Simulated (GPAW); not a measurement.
# 1T-NbTe2 monolayer: work function by functional and basis, part 3 of 3

How far do functional and basis move the work function of 1T-NbTe2 monolayer?

GPAW 26.7.0; GPAW, PAW setups; layer in a repeated cell with vacuum, relaxation of atoms and in-plane cell (the session's first sound run).

So far, upper work function (eV): step 3 (plane waves, PBE) 4.61; step 5 (OptPBE vdW: xc = "optPBE-vdW", GPAW, PAW setups, GPAW) 4.82; step 6 (self-consistent run: xc = "RPBE") 4.50; step 7 (self-consistent run: xc = "LDA") 4.88; step 8 (self-consistent run: xc = "vdW-DF2", GPAW, PAW setups, GPAW) 4.95.

## 9. Real-space grid: mode = "fd"

Level of this step: GPAW, PAW setups; slab in vacuum (GPAW).

A real-space grid is a second complete basis, so it checks the plane-wave result.

run.py

```python
import json
import numpy as np
from ase import Atoms
from gpaw import GPAW

slab = Atoms(
    ['Te', 'Nb', 'Te'],
    positions=[
        [1.82342, 1.05275, 7.00000],
        [0.00000, 0.00000, 8.85944],
        [0.00000, 2.10551, 10.71889]],
    cell=[[3.64684, 0.0, 0.0], [-1.82342, 3.15826, 0.0], [0.0, 0.0, 17.7189]],
    pbc=[True, True, False])

slab.calc = GPAW(mode='fd', h=0.18, xc='PBE', kpts={'size': (9, 9, 1), 'gamma': True},
                 occupations={'name': 'fermi-dirac', 'width': 0.05}, nbands='160%',
                 convergence={'density': 1e-05}, maxiter=200,
                 poissonsolver={'dipolelayer': 'xy'},
                 symmetry={'tolerance': 1e-3}, txt='slab.txt')
result = {}
energy = slab.get_potential_energy()
fermi = slab.calc.get_fermi_level()
v = slab.calc.get_electrostatic_potential().mean((0, 1)) - fermi
n = slab.calc.get_pseudo_density().mean((0, 1))
L = slab.cell[2, 2]
z = np.arange(len(v)) * L / len(v)
low, high = slab.positions[:, 2].min(), slab.positions[:, 2].max()
below, above = np.interp([low - 4.8, high + 4.8], z, v)
slopes = [np.interp(x, z, np.gradient(v, z)) for x in (low - 4.8, high + 4.8)]
eps = np.array([[slab.calc.get_eigenvalues(k, s) for k in range(len(slab.calc.get_ibz_k_points()))]
                for s in range(slab.calc.get_number_of_spins())]) - fermi
top, bottom = eps[eps < 0].max(), eps[eps > 0].min()
dipole = slab.get_dipole_moment()[2]
print(f'energy {energy:.4f} eV, Fermi level {fermi:.4f} eV, dipole {dipole:.5f} e A')
print(f'potential 4.8 A off the faces, from the Fermi level: lower {below:.4f} eV, upper {above:.4f} eV')
print(f'slope of the potential there: lower {slopes[0]:.5f}, upper {slopes[1]:.5f} eV/A')
print(f'nearest levels on the mesh: {top:.4f} and {bottom:.4f} eV')
print('magnetic moment', round(slab.get_magnetic_moment(), 3))
result.update(energy=energy, fermi=fermi, dipole=dipole, below=below, above=above, slopes=slopes, edges=[top, bottom],
              z=z.tolist(), v=v.tolist(), n=n.tolist(), positions=slab.positions.tolist(),
              forces=slab.get_forces(apply_constraint=False).tolist(), moments=slab.get_magnetic_moments().tolist())
json.dump(result, open('result.json', 'w'))
```

The run is started by

```bash
$ OMP_NUM_THREADS=1 OPENBLAS_NUM_THREADS=1 python run.py
```

The log of the run:

```text
energy -18.0161 eV, Fermi level -4.6064 eV, dipole -0.00016 e A
potential 4.8 A off the faces, from the Fermi level: lower 4.6050 eV, upper 4.6075 eV
slope of the potential there: lower -0.00035, upper 0.00035 eV/A
nearest levels on the mesh: -0.0475 and 0.0204 eV
magnetic moment 0.0
```

It took 47 s on 1 thread of Intel Xeon Platinum 8375C at 2.90GHz (Ice Lake), shared host; peak memory 0.34 GiB.

Numbers from this step:

* dipole along the normal: -1.62e-4 e·Å
* levels nearest the Fermi level on the mesh: -0.04754, 0.02044 eV from the Fermi level
* upper work function: 4.608 eV
* lower work function: 4.605 eV

The upper face's work function is 4.608 eV, against 4.605 eV in the first plane-wave PBE run at this geometry.

## 10. Atomic orbitals: mode = "lcao"

Atom-centred orbitals end a few angstrom from the surface, which tests how much the density's tail matters.

Changes to run.py since step 9:

```diff
@@ -14,4 +14,4 @@
 
-slab.calc = GPAW(mode='fd', h=0.18, xc='PBE', kpts={'size': (9, 9, 1), 'gamma': True},
-                 occupations={'name': 'fermi-dirac', 'width': 0.05}, nbands='160%',
+slab.calc = GPAW(mode='lcao', basis='dzp', h=0.18, xc='PBE', kpts={'size': (9, 9, 1), 'gamma': True},
+                 occupations={'name': 'fermi-dirac', 'width': 0.05}, nbands='120%',
                  convergence={'density': 1e-05}, maxiter=200,
```

The log of the run:

```text
energy -17.0027 eV, Fermi level -4.5030 eV, dipole -0.00016 e A
potential 4.8 A off the faces, from the Fermi level: lower 4.5017 eV, upper 4.5042 eV
slope of the potential there: lower -0.00000, upper 0.00000 eV/A
nearest levels on the mesh: -0.0491 and 0.0232 eV
magnetic moment 0.0
```

Run time: 71 s. Hardware: 1 thread; peak memory 0.25 GiB.

This step gave:

```
levels nearest the Fermi level on the mesh : -0.04907, 0.02322 eV from the Fermi level
upper work function                        : 4.504 eV
lower work function                        : 4.502 eV
```

The upper face's work function is 4.504 eV, against 4.605 eV in the first plane-wave PBE run at this geometry.

## 11. The ladder

Times are for 1 thread of Intel Xeon Platinum 8375C at 2.90GHz (Ice Lake), shared host. Results by setting:

```
no.         run  upper work function (eV)  lower work function (eV)  time  memory (GiB)
  1          pw                     4.605                     4.603  15 s          0.19
  2      revPBE                     4.502                     4.499  15 s          0.19
  3  optPBE vdW                     4.824                     4.822  24 s          0.33
  4        RPBE                     4.500                     4.497  15 s          0.19
  5         LDA                     4.877                     4.875  14 s          0.18
  6     vdW DF2                     4.946                     4.944  26 s          0.33
  7          fd                     4.608                     4.605  47 s          0.34
  8        lcao                     4.504                     4.502  71 s          0.25
```

## 12. Side by side

Results and costs are gathered.

This step: comparison of work functions, dipole and cost (GPAW 26.7.0).

Ladder, by row:

```
      step  code  work function, upper (eV)  work function, lower (eV)  dipole (e Å)  wall time (s)  peak memory (GiB)  threads
        pw  GPAW                      4.605                      4.603      -6.62e-4           14.7               0.19        1
    revPBE  GPAW                      4.502                      4.499      -6.60e-4          14.79               0.19        1
optPBE-vdW  GPAW                      4.824                      4.822      -6.60e-4          23.57               0.33        1
      RPBE  GPAW                        4.5                      4.497      -6.59e-4          15.02               0.19        1
       LDA  GPAW                      4.877                      4.875      -6.71e-4          13.74               0.18        1
   vdW-DF2  GPAW                      4.946                      4.944      -6.60e-4          25.53               0.33        1
        fd  GPAW                      4.608                      4.605      -1.62e-4          46.98               0.34        1
      lcao  GPAW                      4.504                      4.502      -1.62e-4          70.93               0.25        1
```

## 13. Results

```json
{"work function, both faces": "4.61 eV", "dipole along the normal": "-6.6e-4 e Å, near the numerical noise"}
```

What this shows: With plane waves and PBE the work function is 4.61 eV on the upper face and 4.60 eV on the lower. Over the sound runs of the table the upper face's work function spans 4.500 (RPBE) to 4.946 eV (vdW-DF2). Atomic orbitals miss the plane-wave value by -0.10 eV, since they describe the tail of the density in the vacuum poorly. The starting lattice was a guess from atomic radii; the relaxation moved it by -11 %. The small printed dipole stands for a step of 10 meV from the lower to the upper face, and the probes find 2.5 meV; values this small are near the numerical noise of both. The cell holds an odd number of electrons, so without spin polarisation it must come out metallic and without a moment, whatever its true state. The layer's cell and atoms come from the relaxation; spin-orbit coupling and temperature are left out.

[Logs are printed without paths, hosts, clocks, repeated set-up lines and the standing remarks that a program may print on its own settings, such as how far it seeks lower states.]

[Hosts, paths, dates, database ids (printed as entryN), source tags and the programs' standing remarks are cut or masked in the printed files.]
